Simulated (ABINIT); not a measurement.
Entries from a set of simulations; values are calculated unless marked as measured.

```xyz
5
Lattice="5.477 0.000 0.000 0.000 5.477 0.000 0.000 0.000 5.477" Properties=species:S:1:pos:R:3 pbc="T T T" subject="SrLiCl3 (Pm-3m): modes at Γ and the response to a field" method="DFT LDA, scalar-relativistic, plane waves, PseudoDojo norm-conserving pseudopotentials" program="ABINIT 10.8.3" settings_of_one_run="cutoff 33 Ha, 4×4×4 k-mesh, nonlocal form spherical harmonics, fixed occupations, q point (0, 0, 0), field response on, tolvrs 1.00e-10" notes="The structure was built from a prototype and need not be the compound’s stable phase. These are harmonic frequencies at zero temperature: anharmonic shifts and linewidths and thermal expansion are left out." space_group_after_relaxation="Pm-3m" volume_per_atom="32.9 Å³" highest_optical_zone_centre_mode_no_lo_to_term="280.0 cm⁻¹" lowest_optical_zone_centre_mode="-175.7 cm⁻¹" highest_mode_moved_by_the_lo_to_term="323.2 cm⁻¹" mean_high_frequency_dielectric_constant="2.53" largest_born_charge_in_size_third_of_the_trace="2.36 e" imaginary_optical_modes_at_the_zone_centre_no_q_mesh_in_this_session="yes"
Li    0.000    0.000    0.000
Sr    2.738    2.738    2.738
Cl    2.738    2.738    0.000
Cl    2.738    0.000    2.738
Cl    0.000    2.738    2.738
```

Measured cost of this study's runs, whether or not they are used above (ABINIT, LDA, SrLiCl3, 5 atoms, k-mesh 4×4×4), on shared hosts:

| run | cutoff | hardware | runs | wall time |
| --- | --- | --- | --- | --- |
| single point | 33 Ha | 4 MPI ranks of Arm Neoverse V2 | 2 | 9.9 to 31 s each |
| relax cell and atoms | 33 Ha | 4 MPI ranks of Arm Neoverse V2 | 2 | 36 s to 4.4 min each |
| relax cell and atoms | 41 Ha | 4 MPI ranks of Arm Neoverse V2 | 1 | 1.9 min |
| non-self-consistent bands | 33 Ha | 4 MPI ranks of Arm Neoverse V2 | 1 | 17 s |
| zone-centre linear response | 33 Ha | 4 MPI ranks of Arm Neoverse V2 | 1 | 3.4 min |
| zone-centre analysis | 33 Ha | 1 thread of Arm Neoverse V2 | 2 | 0.49 to 0.5 s each |

Each time is that of one step. Some steps read the files of earlier runs, which need not all be listed here.

[Host names and launcher messages were left out of these logs when they were recorded.]

[Logs are printed without paths, hosts, clocks, repeated set-up lines and the standing remarks that a program may print on its own settings, such as how far it seeks lower states.]

[Hosts, paths, dates, database ids (printed as entryN), source tags and the programs' standing remarks are cut or masked in the printed files.]
